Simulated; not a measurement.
# Photoemission of Si(111) with OH on 25 % of the top atoms and H on the rest

Aim: core-level components, unfolded bands and work function of Si(111) with OH on 25 % of the top atoms and H on the rest.

Calculated with an electronic-structure code; DFT, PBE, plane-wave PAW, scalar-relativistic; PAW set soft_1.

### Step 1. Starting point

The cell holds 33 atoms: 8 H, 1 O and 24 Si. Its edges and angles: a = 7.679 Å, b = 7.679 Å, c = 24.634 Å, α = 90.0°, β = 90.0°, γ = 60.0°. It derives from Si. How the cell was made: terminated face; group: OH; share of top atoms: 0.25; rest: H; oxygen in back bonds: 0; lower face: H. Regions: ad, 5 atoms (1 O and 4 H); L1, 4 atoms (4 Si); L2, 4 atoms (4 Si); L3, 4 atoms (4 Si); mid, 4 atoms (4 Si); rest, 12 atoms (8 Si and 4 H). Vacuum lies along c.

### Step 2. Relaxing the atoms

The cut or typed positions aren't at rest, and spectra shift with geometry, so the relaxation comes first. 12 atoms are held to stand for the bulk. A dipole correction cancels the field between unlike faces.

input.yaml reads:

```yaml
crystal:
  lattice:
    - [7.6791796437, 0.0, 0.0]
    - [3.8395898218, 6.6503646517, 0.0]
    - [0.0, 0.0, 24.6337769138]
  atoms:
    - { symbol: H, position: [0.114595574, 0.0, 0.715837323] }
    - { symbol: O, position: [0.0, 0.0, 0.699599455] }
    - { symbol: H, position: [0.5, 0.0, 0.685391322] }
    - { symbol: H, position: [0.0, 0.5, 0.685391322] }
    - { symbol: H, position: [0.5, 0.5, 0.685391322] }
    - { symbol: Si, position: [0.0, 0.0, 0.629776626] }
    - { symbol: Si, position: [0.5, 0.0, 0.629776626] }
    - { symbol: Si, position: [0.0, 0.5, 0.629776626] }
    - { symbol: Si, position: [0.5, 0.5, 0.629776626] }
    - { symbol: Si, position: [0.833333333, 0.333333333, 0.597960434] }
    - { symbol: Si, position: [0.333333333, 0.333333333, 0.597960434] }
    - { symbol: Si, position: [0.833333333, 0.833333333, 0.597960434] }
    - { symbol: Si, position: [0.333333333, 0.833333333, 0.597960434] }
    - { symbol: Si, position: [0.833333333, 0.333333333, 0.502511856] }
    - { symbol: Si, position: [0.333333333, 0.333333333, 0.502511856] }
    - { symbol: Si, position: [0.833333333, 0.833333333, 0.502511856] }
    - { symbol: Si, position: [0.333333333, 0.833333333, 0.502511856] }
    - { symbol: Si, position: [0.166666667, 0.166666667, 0.470695663] }
    - { symbol: Si, position: [0.666666667, 0.166666667, 0.470695663] }
    - { symbol: Si, position: [0.166666667, 0.666666667, 0.470695663] }
    - { symbol: Si, position: [0.666666667, 0.666666667, 0.470695663] }
    - { symbol: Si, position: [0.166666667, 0.166666667, 0.375247085] }
    - { symbol: Si, position: [0.666666667, 0.166666667, 0.375247085] }
    - { symbol: Si, position: [0.166666667, 0.666666667, 0.375247085] }
    - { symbol: Si, position: [0.666666667, 0.666666667, 0.375247085] }
    - { symbol: Si, position: [0.0, 0.0, 0.343430893] }
    - { symbol: Si, position: [0.5, 0.0, 0.343430893] }
    - { symbol: Si, position: [0.0, 0.5, 0.343430893] }
    - { symbol: Si, position: [0.5, 0.5, 0.343430893] }
    - { symbol: H, position: [0.0, 0.0, 0.284162677] }
    - { symbol: H, position: [0.5, 0.0, 0.284162677] }
    - { symbol: H, position: [0.0, 0.5, 0.284162677] }
    - { symbol: H, position: [0.5, 0.5, 0.284162677] }
kpoints:
  mp_grid: { grid: [3, 3, 1] }
scf:
  occupations: { method: fermi_dirac, width: 0.02 }
  n_extra_bands: 23
hamiltonian:
  xc: pbe
  pseudopotentials: { kind: paw, paw: { folder: soft_1 } }
output:
  forces: true
  write_potential: true
  volumetric_format: []
efield:
  axis: 3
  dipole_correction: true
relax:
  f_tol: 0.03
  max_steps: 70
  constraints: [{ sites: [21, 22, 23, 24, 25, 26, 27, 28, 29, 30, 31, 32] }]
```

The run is started by

```sh
$ dft run input.yaml --threads 4 --pin off --max-ram 11264MiB --backend cpu --events-out ev --progress --plain --runs-dir out
```

Numbers of over 12 decimals in the logs are rounded to 6 here.

Log:

```text
scf.n_extra_bands = 23 over 55 filled bands (N_el = 110.0): the run solves 78 bands
Engine: dft, x86_64-unknown-linux-gnu
Pseudopotentials: kind: paw
Pseudopotential: H, paw, valence charge 1, recommended cutoff 420 eV (normal), soft_1/H.paw
Pseudopotential: O, paw, valence charge 6, recommended cutoff 420 eV (normal), soft_1/O.paw
Pseudopotential: Si, paw, valence charge 4, recommended cutoff 420 eV (normal), soft_1/Si.paw
Functional definition: PBE
  parameter kappa = 0.804
  parameter beta = 0.066725
  exchange = pbe_x(kappa = kappa, mu = beta*pi^2/3)
  correlation = pbe_c(beta = beta)
Crystal: 33 atoms, lattice volume = 1258.031 Å³
Basis set: ecut = 420 eV, 24545 PW (Γ), exchange–correlation on 108×108×360 points (8 copies of the dense FFT grid, shifted against one another)
Bands: 78, of which v1, the nominal top of the filled ones, is band 55 counted from 1 (54 counted from 0)
Symmetry: 1 space group operations
Space group: P1 (ITA 1), of the structure as read, at distance tolerance 1.1e-4 Å
k-points: 5 of 9 (time reversal used)
Non-local potential: H, projectors of the file, l = 0: 2, l = 1: 1
Non-local potential: O, projectors of the file, l = 0: 2, l = 1: 2, l = 2: 1
Non-local potential: Si, projectors of the file, l = 0: 2, l = 1: 2, l = 2: 1
PAW form: soft (Blöchl's): semilocal exchange-correlation on the pseudo side does not see the compensation charge
PAW one-centre angular grid: H, 110 points (default); XC on 64 Gauss nodes
PAW one-centre angular grid: O, 110 points (default); XC on 64 Gauss nodes
PAW one-centre angular grid: Si, 110 points (default); XC on 64 Gauss nodes
Initial density: superposition of atomic densities (neutral atoms: chi_scale 0, normalization atom)
Initial wavefunctions: pseudopotential atomic-orbital guess
Functional: x = pbe(κ = 0.804, μ = 0.219515), c = pbe(β = 0.066725)
SCF iter   1: F=—  HF=-15959.407056 eV  |F-HF|=—  |Δ(HF+E_count)|=         —  Δρ=4.43e-2  dr2=2.25e1  ethr=3.10e-3  p=0.000 e·Å  D=8.86e-7 V/Å  ΔV_dip=-0.00 eV  dr2_dipole=1.10e-2  V_vac-E_F(+/−)=6.31/6.31 eV  ⟨swp⟩=11.2  Hψ=2745  notcnv=0  defer=12
efield: sawtooth ramp at fractional position 0.9500 (placed from the atoms, in the widest stretch of the axis that holds none; the zero of the levels goes with the place), width 0.1000; the density the first Hamiltonian is built on has a dipole p = 0.000 e·Å; the dipole correction subtracts the counter field D = 8.86e-7 V/Å, which shifts the + side's vacuum level by -0.00 eV against the − side's; the planar-averaged density in the ramp window peaks in size at 1.9e-6 e/Å³
preconditioner: auto → Resta (q_TF=auto, 1.818 Å⁻¹)  ε∞=2.7  [insulator: Δε(μ)=1.403 eV  Ē_g=8.321 eV  σ=0.020 eV  W_gap=1.00  n_scr=134 (ndim 8)  ℏωp=10.9 eV  f_vac=0.487  D(μ)=0.00/eV (n_scr^D=0)  ε∞_Penn≈2.7  vacuum switching on, ρ_ref=5.0e-3 e/Å³]
SCF iter   2: F=—  HF=-15954.266274 eV  |F-HF|=—  |Δ(HF+E_count)|=    5.14e0  Δρ=2.18e-2  dr2=5.29e0  ethr=3.10e-3  p=-0.072 e·Å  D=-1.04e-2 V/Å  ΔV_dip=0.26 eV  dr2_dipole=1.99e-2  V_vac-E_F(+/−)=5.82/5.56 eV  ⟨swp⟩=3.4  Hψ=960  notcnv=0  defer=87
SCF iter   3: F=—  HF=-15953.195085 eV  |F-HF|=—  |Δ(HF+E_count)|=    1.07e0  Δρ=1.11e-2  dr2=1.66e0  ethr=3.10e-3  p=0.095 e·Å  D=1.37e-2 V/Å  ΔV_dip=-0.34 eV  dr2_dipole=7.68e-2  V_vac-E_F(+/−)=4.43/4.77 eV  ⟨swp⟩=3.2  Hψ=779  notcnv=0  defer=87
SCF iter   4: F=—  HF=-15952.859662 eV  |F-HF|=—  |Δ(HF+E_count)|=   3.35e-1  Δρ=1.71e-3  dr2=1.08e-1  ethr=1.51e-3  p=-0.083 e·Å  D=-1.20e-2 V/Å  ΔV_dip=0.29 eV  dr2_dipole=4.11e-2  V_vac-E_F(+/−)=4.46/4.16 eV  ⟨swp⟩=3.2  Hψ=788  notcnv=0  defer=81
SCF iter   5: F=—  HF=-15952.858210 eV  |F-HF|=—  |Δ(HF+E_count)|=   1.45e-3  Δρ=1.04e-3  dr2=2.46e-2  ethr=9.86e-5  p=0.027 e·Å  D=3.89e-3 V/Å  ΔV_dip=-0.10 eV  dr2_dipole=4.37e-3  V_vac-E_F(+/−)=4.20/4.30 eV  ⟨swp⟩=4.6  Hψ=545  notcnv=0  defer=76
SCF iter   6: F=—  HF=-15952.863422 eV  |F-HF|=—  |Δ(HF+E_count)|=   5.21e-3  Δρ=3.36e-4  dr2=3.12e-3  ethr=2.23e-5  p=0.014 e·Å  D=2.00e-3 V/Å  ΔV_dip=-0.05 eV  dr2_dipole=3.82e-4  V_vac-E_F(+/−)=4.13/4.18 eV  ⟨swp⟩=3.0  Hψ=599  notcnv=0  defer=76
SCF iter   7: F=—  HF=-15952.863914 eV  |F-HF|=—  |Δ(HF+E_count)|=   4.93e-4  Δρ=1.28e-4  dr2=3.87e-4  ethr=2.84e-6  p=0.009 e·Å  D=1.27e-3 V/Å  ΔV_dip=-0.03 eV  dr2_dipole=5.12e-5  V_vac-E_F(+/−)=4.13/4.16 eV  ⟨swp⟩=2.0  Hψ=558  notcnv=0  defer=76
SCF iter   8: F=—  HF=-15952.863969 eV  |F-HF|=—  |Δ(HF+E_count)|=   5.48e-5  Δρ=3.26e-5  dr2=2.37e-5  ethr=3.52e-7  p=0.006 e·Å  D=9.00e-4 V/Å  ΔV_dip=-0.02 eV  dr2_dipole=1.85e-7  V_vac-E_F(+/−)=4.12/4.14 eV  ⟨swp⟩=2.0  Hψ=589  notcnv=0  defer=76
SCF iter   9: F=-15952.863973 eV  HF=-15952.863975 eV  |F-HF|=1.81e-6  |Δ(HF+E_count)|=   5.68e-6  Δρ=1.08e-5  dr2=3.63e-6  ethr=2.05e-8  p=0.006 e·Å  D=9.29e-4 V/Å  ΔV_dip=-0.02 eV  dr2_dipole=1.34e-9  V_vac-E_F(+/−)=4.12/4.14 eV  ⟨swp⟩=13.4  Hψ=3827  notcnv=0
SCF 1 converged in 9 iterations: F = -15952.863973 eV  dr2 = 3.63e-6
  greatest PAW one-centre occupation: 0.864 electrons in one spin orbital (limit 2), on the O atom at site 1 (counted from 0), in its partial waves of l = 0
relax step   1: F+E_penalty+E_count = -15952.86397291 eV  Δ(F+E_penalty+E_count) = +0.000e0 eV  max|allowed force component| = 2.934e0 eV/Å  Δτ_max = 0.0000 Å  (9 SCF iters, dr2 threshold 2.25e-5 eV, accepted)
Initial density: handed on by an earlier stage of this run
Initial wavefunctions: those handed on with the density
iter 1 solved again at ethr=2.72e-4 eV; its pass at ethr=3.10e-3 eV (dr2=2.99e-1 eV) is discarded
SCF iter   1: F=—  HF=-15953.372939 eV  |F-HF|=—  |Δ(HF+E_count)|=         —  Δρ=6.92e-3  dr2=3.07e-1  ethr=2.72e-4  p=0.006 e·Å  D=9.29e-4 V/Å  ΔV_dip=-0.02 eV  dr2_dipole=7.25e-5  V_vac-E_F(+/−)=4.09/4.12 eV  ⟨swp⟩=2.0  Hψ=1758  notcnv=0  defer=74
efield: sawtooth ramp at fractional position 0.9500 (handed on by an earlier solve), width 0.1000; the density the first Hamiltonian is built on has a dipole p = 0.006 e·Å; the dipole correction subtracts the counter field D = 9.29e-4 V/Å, which shifts the + side's vacuum level by -0.02 eV against the − side's; the planar-averaged density in the ramp window peaks in size at 1.9e-6 e/Å³
preconditioner: auto → Resta (q_TF=auto, 1.818 Å⁻¹)  ε∞=2.9  [insulator: Δε(μ)=1.071 eV  Ē_g=7.931 eV  σ=0.020 eV  W_gap=1.00  n_scr=134 (ndim 8)  ℏωp=10.9 eV  f_vac=0.514  D(μ)=0.00/eV (n_scr^D=0)  ε∞_Penn≈2.9  vacuum switching on, ρ_ref=4.6e-3 e/Å³]
[...]
SCF iter   5: F=—  HF=-15953.429844 eV  |F-HF|=—  |Δ(HF+E_count)|=   1.63e-4  Δρ=1.48e-5  dr2=4.58e-6  ethr=1.03e-8  p=0.007 e·Å  D=1.05e-3 V/Å  ΔV_dip=-0.03 eV  dr2_dipole=1.45e-6  V_vac-E_F(+/−)=4.09/4.11 eV  ⟨swp⟩=2.0  Hψ=589  notcnv=0  defer=76
SCF iter   6: F=—  HF=-15953.429844 eV  |F-HF|=—  |Δ(HF+E_count)|=   2.02e-7  Δρ=2.88e-6  dr2=1.95e-7  ethr=4.16e-9  p=0.008 e·Å  D=1.11e-3 V/Å  ΔV_dip=-0.03 eV  dr2_dipole=3.39e-8  V_vac-E_F(+/−)=4.08/4.11 eV  ⟨swp⟩=2.0  Hψ=589  notcnv=0  defer=76
SCF iter   7: F=-15953.429844 eV  HF=-15953.429844 eV  |F-HF|=3.56e-9  |Δ(HF+E_count)|=   1.41e-7  Δρ=9.81e-7  dr2=3.71e-8  ethr=9.09e-11  p=0.008 e·Å  D=1.13e-3 V/Å  ΔV_dip=-0.03 eV  dr2_dipole=3.04e-9  V_vac-E_F(+/−)=4.08/4.11 eV  ⟨swp⟩=11.0  Hψ=2830  notcnv=0
SCF 6 converged in 7 iterations: F = -15953.429844 eV  dr2 = 3.71e-8
relax step   6: F+E_penalty+E_count = -15953.42984443 eV  Δ(F+E_penalty+E_count) = -5.533e-4 eV  max|allowed force component| = 2.437e-2 eV/Å  Δτ_max = 0.0328 Å  (7 SCF iters, accepted)
NSCF: frozen V_eff on 5 k-points
the band table was solved once a step of the walk had ended and its energy, with any forces and stress, was formed, with the checks that follow a solve (2841 applications of the Hamiltonian). They found nothing against the state; the energy, forces and stress were not computed again (output.eigenvalues in the input reference)
WARN: The output density's exchange-correlation potential varies sharply where the density is thin. Do not read a vacuum level from v_tot or v_xc, or from such a field of the output density. On a cell that repeats whose density bears no net charge and no dipole along the vacuum's axis use v_es (v_loc + v_h of the components); under efield.dipole_correction with no amplitude use v_es + v_field, which holds any externa [...]
SCF converged after 7 iterations
Free energy (F): -15953.429844 eV
Harris-Foulkes:  -15953.429844 eV  (|F-HF|=3.56e-9)
Internal energy: -15953.429844 eV  (E = F + TS)
E sigma→0 (E₀):  -15953.429844 eV
Fermi energy:    0.187951 eV
Dipole field:    D = 0.001158 V/Å  (p = 0.008052 e·Å, saw-weighted, corrected)
Work function:   Φ+ = 4.0837 eV   Φ− = 4.1122 eV
Levels:          The Fermi level and band energies are counted from a zero that moves with the ramp; work functions are not
--- Per-component energies (eV) ---
  E_band       = -616.961715
  E_kinetic    = 1251.427480
  E_local      = -29786.134952  (includes V_loc(G=0)·N_el)
  E_nonlocal   = 605.023338
  E_hartree    = 14362.890172
  E_xc         = -1493.913566
  E_vxc        = -1323.610041  (∫ρ·V_xc dr)
  E_paw        = -12446.978699  (= ΣΔE_a)
  E_vpaw       = -89.423589  (= ΣTr[D̂ρ^β])
  E_aug_tail   = -0.006292  (compensation charges beyond the density's cutoff)
  E_efield     = 0.000005  (sawtooth field / dipole correction)
  E_vefield    = 0.002652  (∫n·V_field dr)
  E_ewald      = 11554.262669
  E_smearing   = -0.000000  (= −TS)
  E_closure    = 0.000000  (closes the sum)
  Σ components = -15953.429844   (vs F -15953.429844, Δ=0.00e0)
--- Forces (eV/Å), atoms counted from 1 ---
  atom   1  H     -0.01209817    -0.00161877    -0.02049743
  atom   2  O     -0.00135081     0.00025641     0.02436508
  atom   3  H     -0.00118482     0.00002066     0.00207323
  atom   4  H     -0.00011360    -0.00031998     0.00220937
  atom   5  H      0.00036263     0.00046274     0.00118493
  atom   6  Si     0.01444315     0.00747577     0.00099152
  atom   7  Si    -0.00039046    -0.00107801    -0.00253384
  atom   8  Si    -0.00029724     0.00032923    -0.00330441
  atom   9  Si     0.00086712     0.00125369    -0.00309905
  atom  10  Si    -0.00014419    -0.00475778    -0.00016537
  atom  11  Si     0.00104875     0.00037873     0.00056999
  atom  12  Si    -0.00502498    -0.00227514    -0.00033842
  atom  13  Si    -0.00474281     0.00279999    -0.00144161
  atom  14  Si     0.00104417     0.00090688     0.00144867
  atom  15  Si    -0.00073150     0.00057734     0.00073094
  atom  16  Si     0.00098144     0.00006311     0.00164329
  atom  17  Si     0.00076272     0.00000584     0.00265529
  atom  18  Si    -0.00022896    -0.00025042     0.00115158
  atom  19  Si     0.00002603    -0.00034196     0.00082502
  atom  20  Si    -0.00000125     0.00031470     0.00014908
  atom  21  Si    -0.00038528     0.00011141    -0.00081331
  atom  22  Si     0.00355857     0.00114389    -0.08698054
  atom  23  Si    -0.00145499    -0.00945595    -0.07453382
  atom  24  Si    -0.00853239     0.00029066    -0.07506763
  atom  25  Si     0.01346555     0.00341703    -0.07028761
  atom  26  Si     0.00046429     0.00072079     0.85027735
  atom  27  Si    -0.00088903    -0.00212074     0.84383603
  atom  28  Si    -0.00311544     0.00148885     0.84200743
  atom  29  Si     0.00151039     0.00142448     0.85584739
  atom  30  H      0.00028055    -0.00034901    -0.77298563
  atom  31  H      0.00020577     0.00011716    -0.77376938
  atom  32  H      0.00097807    -0.00091736    -0.77397866
  atom  33  H      0.00069056    -0.00006424    -0.77221244
  max |Σ_I F_I| component: 4.30e-5 eV/Å
--- Band table (eV; the first three rows and the last of 5) ---
  k-point 0: bands = [... 51 lower, -0.8067, -0.7797, -0.3694, -0.3514, 0.7344, 0.7479, 0.7486, 1.1834, ... 19 higher]
  k-point 1: bands = [... 51 lower, -1.6300, -1.4018, -1.2889, -0.7630, 0.8765, 1.4568, 1.5754, 1.6814, ... 19 higher]
  k-point 2: bands = [... 51 lower, -1.6340, -1.4005, -1.2838, -0.7608, 0.8781, 1.4574, 1.5732, 1.6817, ... 19 higher]
  k-point 4: bands = [... 51 lower, -2.0292, -1.6627, -1.5277, -1.5020, 1.7847, 2.1365, 2.1934, 2.2126, ... 19 higher]
--- Relaxed structure (6 steps of the walk, 6 accepted, 0 SCFs on fresh bases) ---
  F+E_penalty+E_count = -15953.42984443 eV   max|allowed force component| = 2.437e-2 eV/Å
  atoms:
    - { symbol: H, position: [0.061878, 0.045864, 0.719542] }
    - { symbol: O, position: [-0.00765575, -0.010448, 0.699729] }
    - { symbol: H, position: [0.497251, 0.000173264, 0.691747] }
    - { symbol: H, position: [0.000765655, 0.496858, 0.691796] }
    - { symbol: H, position: [0.500531, 0.500113, 0.691733] }
    - { symbol: Si, position: [-0.000112897, -0.00158705, 0.631628] }
    - { symbol: Si, position: [0.499222, -0.000378668, 0.630639] }
    - { symbol: Si, position: [0.000157905, 0.498620, 0.630703] }
    - { symbol: Si, position: [0.500549, 0.499630, 0.630698] }
    - { symbol: Si, position: [0.833789, 0.331717, 0.599277] }
    - { symbol: Si, position: [0.333566, 0.333115, 0.599450] }
    - { symbol: Si, position: [0.833217, 0.832531, 0.599850] }
    - { symbol: Si, position: [0.332846, 0.832758, 0.599156] }
    - { symbol: Si, position: [0.833763, 0.332851, 0.503384] }
    - { symbol: Si, position: [0.333540, 0.333180, 0.503576] }
    - { symbol: Si, position: [0.833770, 0.833465, 0.503735] }
    - { symbol: Si, position: [0.333333, 0.833346, 0.503295] }
    - { symbol: Si, position: [0.166929, 0.166639, 0.471011] }
    - { symbol: Si, position: [0.666779, 0.166554, 0.471082] }
    - { symbol: Si, position: [0.166846, 0.666449, 0.471079] }
    - { symbol: Si, position: [0.667099, 0.666598, 0.471107] }
    - { symbol: Si, position: [0.166666667, 0.166667, 0.375247] }
    - { symbol: Si, position: [0.666667, 0.166667, 0.375247] }
    - { symbol: Si, position: [0.166667, 0.666667, 0.375247] }
    - { symbol: Si, position: [0.666667, 0.666667, 0.375247] }
    - { symbol: Si, position: [0.0, 0.0, 0.343431] }
    - { symbol: Si, position: [0.500000, 0.0, 0.343431] }
    - { symbol: Si, position: [-2.7755575615628914e-17, 0.500000, 0.343431] }
    - { symbol: Si, position: [0.500000, 0.500000, 0.343431] }
    - { symbol: H, position: [0.0, 0.0, 0.284162677] }
    - { symbol: H, position: [0.500000, 0.0, 0.284162677] }
    - { symbol: H, position: [-2.7755575615628914e-17, 0.500000, 0.284162677] }
    - { symbol: H, position: [0.500000, 0.500000, 0.284162677] }
```

Wall time 55 s (4 threads of Intel Xeon 6975P-C (Granite Rapids), shared host); peak memory 2.2 GiB; 3.4 min of CPU time.

Step by step:

```tsv
step	energy less that of the first step (eV)	largest force component (eV/Å)
1	0.0000	2.9336
2	-0.4462	1.1158
3	-0.5392	0.7405
4	-0.5563	0.6648
5	-0.5653	0.0823
6	-0.5659	0.0244
```

The atoms that moved most (Å):

```tsv
atom	dx	dy	dz	length
H1	-0.229	0.305	0.091	0.392
H4	-0.006	-0.021	0.158	0.159
H3	-0.020	0.001	0.157	0.158
H5	0.005	0.001	0.156	0.156
O2	-0.099	-0.069	0.003	0.121
Si6	-0.007	-0.011	0.046	0.047
Si12	-0.004	-0.005	0.047	0.047
Si11	0.001	-0.001	0.037	0.037
```

Numbers from this step:

- free energy: -15953.4298 eV
- Fermi energy: 0.1880 eV
- symmetry operations: 1
- gap on the k-mesh: 1.086 eV
- ionisation potential, upper face: 4.623 eV
- upper vacuum level less the lowest empty level (Kohn–Sham affinity): 3.538 eV
- ionisation potential, lower face: 4.651 eV

The relaxation ends 17 meV an atom lower, with a largest force component of 0.024 eV/Å on the free atoms.

[end of part 1 of 4]

[Logs are printed without paths, hosts, clocks, repeated set-up lines and the standing remarks that a program may print on its own settings, such as how far it seeks lower states.]

[Hosts, paths, dates, database ids (printed as entryN), source tags and the programs' standing remarks are cut or masked in the printed files.]

[Maps of the electrostatic potential energy from the program leave out the sawtooth potential of an applied field or a dipole correction, so their vacuum need not be flat; work functions include it.]
